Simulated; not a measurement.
# The In2S2 bilayer (AB) under a gate, part 2 of 3

Wanted: Fermi level and gate voltage of the In2S2 bilayer (AB) as it is charged.

Plane-wave DFT, PBE-D3(BJ), built-in PAW.

So far. Step 2 (Relaxation): The lattice constant a goes from 3.900 to 3.878 Å.

## 3. Gated layer, added electrons 0, start network

The slab is cut off from its images along the normal. A charged sheet stands for each gate, the layer takes the opposite charge, and a barrier ahead of the sheet keeps electrons from leaking to it. The uncharged case sets the zero; a dense mesh is needed because few carriers fill a small part of the zone.

The cell differs from the one that the last finished run ended in (c 57.025 → 56.227 Å).

Input file input.yaml:

```yaml
crystal:
  lattice:
    - [3.8775500685, 0.0, 0.0]
    - [-1.9387750342, 3.3580568637, 0.0]
    - [0.0, 0.0, 56.2268877553]
  atoms:
    - { symbol: S, position: [0.3333333333, 0.6666666667, 0.3823793359] }
    - { symbol: In, position: [0.0, 0.0, 0.4035745823] }
    - { symbol: In, position: [0.0, 0.0, 0.4533256002] }
    - { symbol: S, position: [0.3333333333, 0.6666666667, 0.4743874705] }
    - { symbol: S, position: [0.6666666667, 0.3333333333, 0.5256008851] }
    - { symbol: In, position: [0.3333333333, 0.6666666667, 0.5466741579] }
    - { symbol: In, position: [0.3333333333, 0.6666666667, 0.596426337] }
    - { symbol: S, position: [0.6666666667, 0.3333333333, 0.6176206641] }
  periodic: [true, true, false]
  symmetry: { detect: true }
kpoints:
  mp_grid: { grid: [42, 42, 1] }
  band_path:
    path: [[0, 0, 0], [0.5, 0, 0], [0.33333333, 0.33333333, 0], [0, 0, 0]]
    npoints: 16
hamiltonian:
  xc: pbe
  dispersion: d3bj
scf:
  occupations: { method: fermi_dirac, width: 0.02585 }
  convergence: { dr2_threshold: 1.0e-10 }
output:
  forces: true
  eigenvalues: true
  dos: { projected: true, e_range: [-3, 3], de: 0.01 }
  write_potential: true
  write_density: true
  volumetric_format: npy
  elf: true
external_charges:
  - { charge: 0, barrier: 10, axis: 3, height: 38.227, sigma: 0.25 }
```

Command:

```bash
$ dft run input.yaml --threads 4 --pin off --max-ram 16384MiB --backend cpu --events-out ev --progress --plain --runs-dir out
```

Numbers of over 12 decimals in the logs are rounded to 6 here.

The program printed:

```text
[...]
Crystal: 8 atoms, lattice volume = 732.132 Å³
Basis set: ecut = 420 eV, 14443 PW (Γ), exchange–correlation on 54×54×768 points (8 copies of the dense FFT grid, shifted against one another)
Bands: 46, of which v1, the nominal top of the filled ones, is band 38 counted from 1 (37 counted from 0)
Symmetry: 6 space group operations
[...]
k-points: 169 of 1764 (time reversal used)
[...]
SCF iter   1: F=—  HF=-26005.781867 eV  |F-HF|=—  |Δ(HF+E_count)|=         —  Δρ=1.05e-3  dr2=4.80e-2  ethr=1.77e-3  ⟨swp⟩=18.1  Hψ=58374  notcnv=0  defer=3
[...]
SCF iter  14: F=-26005.778371 eV  HF=-26005.778371 eV  |F-HF|=2.91e-11  |Δ(HF+E_count)|=  1.31e-10  Δρ=6.52e-8  dr2=4.13e-11  ethr=1.00e-12  ⟨swp⟩=23.6  Hψ=69638  notcnv=0
SCF 1 converged in 14 iterations: F = -26005.778371 eV  dr2 = 4.13e-11
[...]
NSCF: frozen V_eff on 49 k-points
[...]
SCF converged after 14 iterations
Free energy (F): -26005.778371 eV
[...]
Internal energy: -26005.778371 eV  (E = F + TS)
E sigma→0 (E₀):  -26005.778371 eV
Fermi energy:    -5.356424 eV
[...]
--- Forces (eV/Å), atoms and charges each counted from 1 ---
  atom   1  S     -0.00000000    -0.00000000    -0.00154519
  atom   2  In     0.00000000     0.00000000    -0.00095606
  atom   3  In     0.00000000     0.00000000    -0.00061588
  atom   4  S     -0.00000000    -0.00000000     0.00054451
  atom   5  S      0.00000000    -0.00000000    -0.00058993
  atom   6  In     0.00000000     0.00000000     0.00066033
  atom   7  In     0.00000000     0.00000000    -0.00048557
  atom   8  S      0.00000000    -0.00000000    -0.00201237
  external charge   1     0.00000000     0.00000000     0.00499952
  max |Σ_I F_I| component, the external charges' with the atoms': 6.35e-7 eV/Å
--- Band table (eV; the first three rows and the last of 169) ---
  k-point 0: bands = [... 34 lower, -7.0472, -7.0472, -6.8127, -6.1240, -4.7259, -4.1617, -3.1396, -3.0969, ... 4 higher]
  k-point 1: bands = [... 34 lower, -7.0901, -7.0526, -6.7824, -6.1187, -4.6912, -4.1411, -3.1098, -3.0661, ... 4 higher]
  k-point 2: bands = [... 34 lower, -7.1086, -7.0687, -6.7298, -6.1064, -4.5947, -4.0826, -3.0242, -2.9777, ... 4 higher]
  k-point 168: bands = [... 34 lower, -7.8654, -7.7812, -7.3091, -7.1972, -3.6982, -3.6664, -2.8687, -2.8622, ... 4 higher]
```

It took 5.1 min on 4 threads of Arm Neoverse V1, shared host; peak memory 3.7 GiB; 20 min of CPU time.

Reading the cycles: dr2 is the Hartree energy of the density residual (eV), the measure of convergence; HF is the Harris–Foulkes estimate of the energy, which meets the free energy F at convergence.

This step gave:

| Quantity | Value |
| --- | --- |
| gap on the k-mesh | 1.360 eV |
| gap along the path | 1.361 eV |
| smallest direct gap along the path | 1.398 eV |
| gap, the smaller of path and mesh | 1.360 eV |
| potential beyond the upper barrier and gate, less the barrier, from the Fermi level | 5.355 eV |

The electron's electrostatic potential energy less the Fermi level oscillates, so the rows of the table below give means over windows of 2 Å about each position, cut where the curve ends. Its maxima inside the range that stand out by 2 % of the span (Å: eV): 24.0: -2.81, 28.1: 0.635, 32.2: -2.79. Its minima: 22.3: -5.59, 25.9: -5.63, 30.3: -5.61, 34.0: -5.57.

Running mean over a fixed 2.8 Å (it still follows the layers) of the planar mean; beyond a gate it holds the 10 eV model barrier. Table of electron's electrostatic potential energy less the Fermi level by z; means over each step:

```csv
z (Å),electron's electrostatic potential energy less the Fermi level (eV)
4,5.36
6,5.36
8,5.36
10,5.36
12,5.36
14,5.36
16,5.36
18,5.34
20,2.82
22,-4.31
24,-3.17
26,-4.58
28,-0.172
30,-4.30
32,-3.17
34,-4.55
36,2.13
38,9.51
40,14.9
42,15.4
44,15.4
46,15.4
48,15.4
50,15.4
52,15.4
```

The density of states has structure finer than the step of the table below, so its rows give means over 0.1 eV, whole bins alone (the curve runs from -3 to 2.62 eV). Peaks (eV: height): -2.97: 11.6, -2.82: 10.7, -2.55: 13.5, -2.41: 18.4, -1.83: 12.5, -1.17: 13.4, 1.87: 9.47.

Table of density of states by energy, zero at the Fermi level of the run, which the smearing sets inside the gap; means over each step:

energy (eV), density of states (states/eV a cell) and a bar:
```
     -2.9        9.0 ###################
     -2.8        8.5 ##################
     -2.7        9.7 #####################
     -2.6       10.5 ######################
     -2.5       11.1 ########################
     -2.4       14.2 ##############################
     -2.3        5.8 ############
     -2.2        4.1 #########
     -2.1        3.8 ########
     -2.0        3.5 #######
     -1.9        5.3 ###########
     -1.8        8.9 ###################
     -1.7        4.6 ##########
     -1.6        3.1 #######
     -1.5        2.8 ######
     -1.4        3.0 ######
     -1.3        3.8 ########
     -1.2        7.3 ################
     -1.1        1.5 ###
     -1.0        1.2 ###
     -0.9        1.3 ###
     -0.8        2.0 ####
     -0.7        1.8 ####
     -0.6        0.0 
     -0.5        0.0 
     -0.4        0.0 
     -0.3        0.0 
     -0.2        0.0 
     -0.1        0.0 
      0.0        0.0 
      0.1        0.0 
      0.2        0.0 
      0.3        0.0 
      0.4        0.0 
      0.5        0.0 
      0.6        0.0 
      0.7        0.1 
      0.8        0.1 
      0.9        0.2 
      1.0        0.2 
      1.1        0.2 
      1.2        0.4 #
      1.3        1.6 ###
      1.4        2.3 #####
      1.5        2.9 ######
      1.6        3.3 #######
      1.7        6.8 ##############
      1.8        7.8 #################
      1.9        8.4 ##################
      2.0        8.0 #################
      2.1        7.4 ################
      2.2        6.4 #############
      2.3        6.2 #############
      2.4        6.1 #############
      2.5        3.3 #######
```

Projected DOS per atom over height of the atomic layer and energy from the Fermi level. Layers: S In In S S In In S from below.

Ten even steps from '_' (0.00 states/eV) to '@' (2.61 states/eV), each cell a mean:
```
__::..__..::::..
::----::::----..
::====::::====::
::----::::--==::
..............__
________________
________________
________________
________________
________________
________________
________________
________________
..____....____..
::____..::____::
::....::::....::
................
==::::----::::==
--____----____--
##__..%%@@..__**
@@....##**....@@
##::..****....##
```
Columns: height of the atomic layer (Å) from 21.5 to 34.7 (not evenly spaced); rows upwards: energy from the Fermi level (eV) from -2.98 to 2.62.

The electronic bands at the labelled points (eV, zero at the Fermi level of the run, which the smearing sets inside the gap):

```csv
point,band 35,band 36,band 37,band 38,band 39,band 40,band 41,band 42
Γ,-1.69,-1.69,-1.46,-0.77,0.63,1.19,2.22,2.26
halfway,-2.23,-2.15,-1.18,-0.96,1.86,2.00,2.20,2.38
M,-2.63,-2.56,-1.89,-1.78,1.25,1.38,1.71,1.85
halfway,-2.61,-2.43,-1.82,-1.81,1.68,1.73,2.14,2.27
K,-2.51,-2.42,-1.95,-1.84,1.66,1.69,2.49,2.49
halfway,-2.60,-2.44,-1.17,-1.06,2.17,2.26,2.53,2.58
Γ,-1.69,-1.69,-1.46,-0.77,0.63,1.19,2.22,2.26
```

Valence density in the ca plane at fractional y = 0.667, with atoms of S and In within 0.2 Å of it. It is the smooth field of the valence electrons, not physical close to the nuclei.

Values in units of 1e-1 e/Å³, 6 rows by 16 columns, each cell a mean:
```
0.0 0.0 0.0 0.0 0.0 0.0 0.2 0.9 2.2 1.7 1.0 2.4 1.5 0.5 0.5 2.5
0.0 0.0 0.0 0.0 0.0 0.0 0.3 1.3 2.2 1.4 0.9 2.0 1.9 0.7 0.5 2.3
0.0 0.0 0.0 0.0 0.0 0.1 1.3 6.3 3.9 0.8 0.5 1.7 6.2 3.9 0.5 1.3
0.0 0.0 0.0 0.0 0.0 0.1 3.5 8.3 6.8 0.7 0.3 2.3 8.1 8.2 0.8 1.4
0.0 0.0 0.0 0.0 0.0 0.1 2.9 9.2 6.3 0.7 0.3 2.2 8.7 7.5 0.7 1.3
0.0 0.0 0.0 0.0 0.0 0.0 0.8 4.2 3.1 1.0 0.6 1.7 4.3 2.5 0.5 1.5
```
Columns run along c (16.0 Å, from fractional 0.25 to 0.54 of the cell), rows up along a (3.9 Å). Atoms in or near the plane, at fractional coordinates: S at (0.38, 0.33), S at (0.47, 0.33).

ELF in the ca plane at fractional y = 0.667, with atoms of S and In within 0.2 Å of it. It is the smooth field of the valence electrons, not physical close to the nuclei.

Values, 6 rows by 16 columns, each cell a mean:
```
0.00 0.00 0.00 0.00 0.00 0.01 0.05 0.17 0.20 0.29 0.41 0.22 0.19 0.09 0.22 0.68
0.00 0.00 0.00 0.00 0.00 0.02 0.15 0.33 0.23 0.27 0.37 0.22 0.30 0.21 0.18 0.63
0.00 0.00 0.00 0.00 0.01 0.18 0.66 0.81 0.60 0.18 0.14 0.33 0.76 0.75 0.13 0.27
0.00 0.00 0.00 0.00 0.03 0.34 0.86 0.46 0.69 0.18 0.04 0.47 0.48 0.78 0.30 0.12
0.00 0.00 0.00 0.00 0.02 0.31 0.83 0.62 0.71 0.17 0.05 0.45 0.62 0.82 0.26 0.12
0.00 0.00 0.00 0.00 0.01 0.12 0.53 0.74 0.49 0.20 0.21 0.28 0.67 0.62 0.11 0.38
```
Columns run along c (16.0 Å, from fractional 0.25 to 0.54 of the cell), rows up along a (3.9 Å). Atoms in or near the plane, at fractional coordinates: S at (0.38, 0.33), S at (0.47, 0.33).

Electrostatic potential energy in the ca plane at fractional y = 0.667, with atoms of S and In within 0.2 Å of it. With pseudopotentials it is smooth inside the atoms' cores, unlike the true potential.

Ten even steps from '0' (-39 eV) to '9' (0 eV), each cell a mean:
```
99999999999999999999988777889887778999999988
99999999999999999999988767889877678999999988
99999999999999999999988777899887788999999988
99999999999999999999888888899988888889999998
99999999999999999986325889999999863258999998
99999999999999999971000689999999820005899987
99999999999999999960110589999999710103899986
99999999999999999972001689999999830005999987
99999999999999999997446889999998875468999998
99999999999999999999888888899988888889999998
```
Columns run along c (16.0 Å, from fractional 0.25 to 0.54 of the cell; values clipped at the 3rd and 97th percentile), rows up along a (3.9 Å). Atoms in or near the plane, at fractional coordinates: S at (0.38, 0.33), S at (0.47, 0.33).

The gap, the smaller of path and mesh, is 1.360 eV.

## 4. Gated layer, added electrons 1×10¹³ per cm², start atoms

Changes to input.yaml since step 3:

```diff
@@ -16,7 +16,5 @@
   symmetry: { detect: true }
+total_charge: -0.013021
 kpoints:
   mp_grid: { grid: [42, 42, 1] }
-  band_path:
-    path: [[0, 0, 0], [0.5, 0, 0], [0.33333333, 0.33333333, 0], [0, 0, 0]]
-    npoints: 16
 hamiltonian:
@@ -30,3 +28,2 @@
   eigenvalues: true
-  dos: { projected: true, e_range: [-3, 3], de: 0.01 }
   write_potential: true
@@ -34,4 +31,4 @@
   volumetric_format: npy
-  elf: true
 external_charges:
   - { charge: 0, barrier: 10, axis: 3, height: 38.227, sigma: 0.25 }
+  - { charge: 0.013021, axis: 3, height: 39.727, sigma: 0.5 }
```

The program printed:

```text
[...]
Crystal: 8 atoms, lattice volume = 732.132 Å³
Basis set: ecut = 420 eV, 14443 PW (Γ), exchange–correlation on 54×54×768 points (8 copies of the dense FFT grid, shifted against one another)
Bands: 47, of which v1, the nominal top of the filled ones, is band 38 counted from 1 (37 counted from 0)
Symmetry: 6 space group operations
[...]
k-points: 169 of 1764 (time reversal used)
[...]
SCF iter   1: F=—  HF=-26007.471377 eV  |F-HF|=—  |Δ(HF+E_count)|=         —  Δρ=2.07e-2  dr2=6.51e0  ethr=3.10e-3  ⟨swp⟩=16.6  Hψ=56103  notcnv=0  defer=1
[...]
SCF iter  17: F=-26005.834462 eV  HF=-26005.834462 eV  |F-HF|=1.16e-10  |Δ(HF+E_count)|=  3.42e-10  Δρ=2.42e-8  dr2=7.91e-12  ethr=1.00e-12  ⟨swp⟩=25.2  Hψ=70967  notcnv=0
SCF 1 converged in 17 iterations: F = -26005.834462 eV  dr2 = 7.91e-12
[...]
SCF converged after 17 iterations
Free energy (F): -26005.834462 eV
[...]
Internal energy: -26005.834171 eV  (E = F + TS)
E sigma→0 (E₀):  -26005.834316 eV
Entropy (-TS):   -0.000291 eV (-0.036 meV/atom)
Fermi energy:    -4.257535 eV
[...]
--- Forces (eV/Å), atoms and charges each counted from 1 ---
  atom   1  S      0.00000000     0.00000000     0.00416412
  atom   2  In     0.00000000     0.00000000    -0.01016724
  atom   3  In     0.00000000     0.00000000    -0.00731889
  atom   4  S      0.00000000    -0.00000000     0.01178696
  atom   5  S     -0.00000000    -0.00000000     0.02103005
  atom   6  In     0.00000000     0.00000000    -0.02647062
  atom   7  In     0.00000000     0.00000000    -0.02638751
  atom   8  S     -0.00000000     0.00000000     0.02885399
  external charge   1     0.00000000     0.00000000     0.00568707
  external charge   2     0.00000000     0.00000000    -0.00117778
  max |Σ_I F_I| component, the external charges' with the atoms': 1.49e-7 eV/Å
--- Band table (eV; the first three rows and the last of 169) ---
  k-point 0: bands = [... 34 lower, -6.6519, -6.6519, -6.4492, -5.7611, -4.3612, -3.7951, -2.7880, -2.7106, ... 5 higher]
  k-point 1: bands = [... 34 lower, -6.6916, -6.6577, -6.4184, -5.7555, -4.3266, -3.7744, -2.7582, -2.6800, ... 5 higher]
  k-point 2: bands = [... 34 lower, -6.7279, -6.6748, -6.3658, -5.7423, -4.2300, -3.7156, -2.6724, -2.5919, ... 5 higher]
  k-point 168: bands = [... 34 lower, -7.4656, -7.4513, -6.8906, -6.8680, -3.3769, -3.2491, -2.5415, -2.4559, ... 5 higher]
```

It took 5.5 min on 4 threads; peak memory 3.7 GiB.

Numbers from this step:

```yaml
energy_at_zero_smearing: -26005.8343 eV
potential_beyond_the_upper_barrier_and_gate_less_the_barrier_from_the_fermi_level: 3.827 eV
```

Against the uncharged case this takes +1.53 V.

## 5. Gated layer, added electrons 3×10¹³ per cm², start atoms

Changes to input.yaml since step 4:

```diff
@@ -16,3 +16,3 @@
   symmetry: { detect: true }
-total_charge: -0.013021
+total_charge: -0.039063
 kpoints:
@@ -33,2 +33,2 @@
   - { charge: 0, barrier: 10, axis: 3, height: 38.227, sigma: 0.25 }
-  - { charge: 0.013021, axis: 3, height: 39.727, sigma: 0.5 }
+  - { charge: 0.039063, axis: 3, height: 39.727, sigma: 0.5 }
```

The program printed:

```text
[...]
Crystal: 8 atoms, lattice volume = 732.132 Å³
Basis set: ecut = 420 eV, 14443 PW (Γ), exchange–correlation on 54×54×768 points (8 copies of the dense FFT grid, shifted against one another)
Bands: 47, of which v1, the nominal top of the filled ones, is band 38 counted from 1 (37 counted from 0)
Symmetry: 6 space group operations
[...]
k-points: 169 of 1764 (time reversal used)
[...]
--- Band table (eV; the first three rows and the last of 169) ---
  k-point 0: bands = [... 34 lower, -5.8491, -5.8491, -5.7389, -5.0308, -3.6495, -3.0557, -2.1167, -1.9156, ... 5 higher]
  k-point 1: bands = [... 34 lower, -5.8858, -5.8552, -5.7050, -5.0243, -3.6153, -3.0344, -2.0869, -1.8850, ... 5 higher]
  k-point 2: bands = [... 34 lower, -5.9572, -5.8731, -5.6522, -5.0088, -3.5200, -2.9738, -2.0013, -1.7973, ... 5 higher]
  k-point 168: bands = [... 34 lower, -6.7980, -6.6599, -6.1844, -6.0914, -2.7109, -2.4517, -1.8774, -1.6638, ... 5 higher]
[key lines of the parts left out:]
SCF converged after 16 iterations
Free energy (F): -26005.914426 eV
Fermi energy:    -3.371014 eV
```

Run time: 5.4 min. Hardware: 4 threads; peak memory 3.7 GiB; 21 min of CPU time.

Against the uncharged case this takes +3.23 V.

## 6. Gated layer, added electrons 6×10¹³ per cm², start atoms

Changes to input.yaml since step 5:

```diff
@@ -16,3 +16,3 @@
   symmetry: { detect: true }
-total_charge: -0.039063
+total_charge: -0.078126
 kpoints:
@@ -33,2 +33,2 @@
   - { charge: 0, barrier: 10, axis: 3, height: 38.227, sigma: 0.25 }
-  - { charge: 0.039063, axis: 3, height: 39.727, sigma: 0.5 }
+  - { charge: 0.078126, axis: 3, height: 39.727, sigma: 0.5 }
```

The program printed:

```text
[...]
Crystal: 8 atoms, lattice volume = 732.132 Å³
Basis set: ecut = 420 eV, 14443 PW (Γ), exchange–correlation on 54×54×768 points (8 copies of the dense FFT grid, shifted against one another)
Bands: 47, of which v1, the nominal top of the filled ones, is band 38 counted from 1 (37 counted from 0)
Symmetry: 6 space group operations
[...]
k-points: 169 of 1764 (time reversal used)
[...]
--- Band table (eV; the first three rows and the last of 169) ---
  k-point 0: bands = [... 34 lower, -4.7058, -4.7058, -4.6963, -3.9496, -2.6041, -1.9626, -1.0865, -0.7795, ... 5 higher]
  k-point 1: bands = [... 34 lower, -4.7435, -4.7120, -4.6540, -3.9417, -2.5706, -1.9404, -1.0571, -0.7490, ... 5 higher]
  k-point 2: bands = [... 34 lower, -4.8331, -4.7301, -4.6017, -3.9227, -2.4773, -1.8773, -0.9723, -0.6612, ... 5 higher]
  k-point 168: bands = [... 34 lower, -5.7574, -5.5328, -5.1381, -4.9533, -1.6898, -1.3155, -0.8593, -0.5321, ... 5 higher]
[key lines of the parts left out:]
SCF converged after 16 iterations
Free energy (F): -26005.959220 eV
Fermi energy:    -2.122256 eV
```

Wall time 5.3 min (4 threads); peak memory 3.8 GiB; 21 min of CPU time.

Against the uncharged case this takes +5.62 V.

## 7. Gated layer, added electrons 10×10¹³ per cm², start atoms

Changes to input.yaml since step 6:

```diff
@@ -16,3 +16,3 @@
   symmetry: { detect: true }
-total_charge: -0.078126
+total_charge: -0.13021
 kpoints:
@@ -33,2 +33,2 @@
   - { charge: 0, barrier: 10, axis: 3, height: 38.227, sigma: 0.25 }
-  - { charge: 0.078126, axis: 3, height: 39.727, sigma: 0.5 }
+  - { charge: 0.13021, axis: 3, height: 39.727, sigma: 0.5 }
```

The program printed:

```text
[...]
Crystal: 8 atoms, lattice volume = 732.132 Å³
Basis set: ecut = 420 eV, 14443 PW (Γ), exchange–correlation on 54×54×768 points (8 copies of the dense FFT grid, shifted against one another)
Bands: 47, of which v1, the nominal top of the filled ones, is band 38 counted from 1 (37 counted from 0)
Symmetry: 6 space group operations
[...]
k-points: 169 of 1764 (time reversal used)
[...]
--- Band table (eV; the first three rows and the last of 169) ---
  k-point 0: bands = [... 34 lower, -3.3484, -3.2720, -3.2720, -2.5589, -1.2541, -0.5607, 0.2787, 0.6530, ... 5 higher]
  k-point 1: bands = [... 34 lower, -3.3182, -3.2832, -3.2781, -2.5493, -1.2213, -0.5377, 0.3077, 0.6835, ... 5 higher]
  k-point 2: bands = [... 34 lower, -3.4027, -3.2963, -3.2402, -2.5263, -1.1301, -0.4723, 0.3910, 0.7712, ... 5 higher]
  k-point 168: bands = [... 34 lower, -4.3688, -4.1104, -3.7547, -3.5196, -0.3338, 0.1169, 0.4912, 0.8966, ... 5 higher]
[key lines of the parts left out:]
SCF converged after 17 iterations
Free energy (F): -26005.890081 eV
Fermi energy:    -0.664377 eV
```

Elapsed: 5.7 min, on 4 threads; peak memory 3.7 GiB.

The electron's electrostatic potential energy less the Fermi level oscillates, so the rows of the table below give means over windows of 4.1 Å about each position, cut where the curve ends. Its maxima inside the range that stand out by 2 % of the span (Å: eV): 24.0: -3.70, 28.1: -0.400, 32.1: -4.07, 39.8: 7.37. Its minima: 22.3: -6.46, 25.9: -6.55, 30.3: -6.77, 34.0: -7.01.

Running mean over a fixed 2.8 Å (it still follows the layers) of the planar mean; beyond a gate it holds the 10 eV model barrier. Electron's electrostatic potential energy less the Fermi level against z; means over each step:

```csv
z (Å),electron's electrostatic potential energy less the Fermi level (eV)
6.00,4.49
10.10,4.49
14.20,4.49
18.30,4.03
22.40,-4.04
26.50,-3.66
30.60,-4.59
34.70,-3.64
38.80,5.31
42.90,6.85
47.00,6.84
51.10,6.84
```

Against the uncharged case this takes +8.51 V.

[end of part 2 of 3]

[Logs are printed without paths, hosts, clocks, repeated set-up lines and the standing remarks that a program may print on its own settings, such as how far it seeks lower states.]

[Hosts, paths, dates, database ids (printed as entryN), source tags and the programs' standing remarks are cut or masked in the printed files.]

[Maps of the electrostatic potential energy from the program leave out the sawtooth potential of an applied field or a dipole correction, so their vacuum need not be flat; planar profiles and work functions include it.]

[The density of states shown here was stored with 400 of the rows of the run's finer table, so its peaks can read low, often by over a quarter, or be missed, and its means over a window can be off by a tenth or more.]
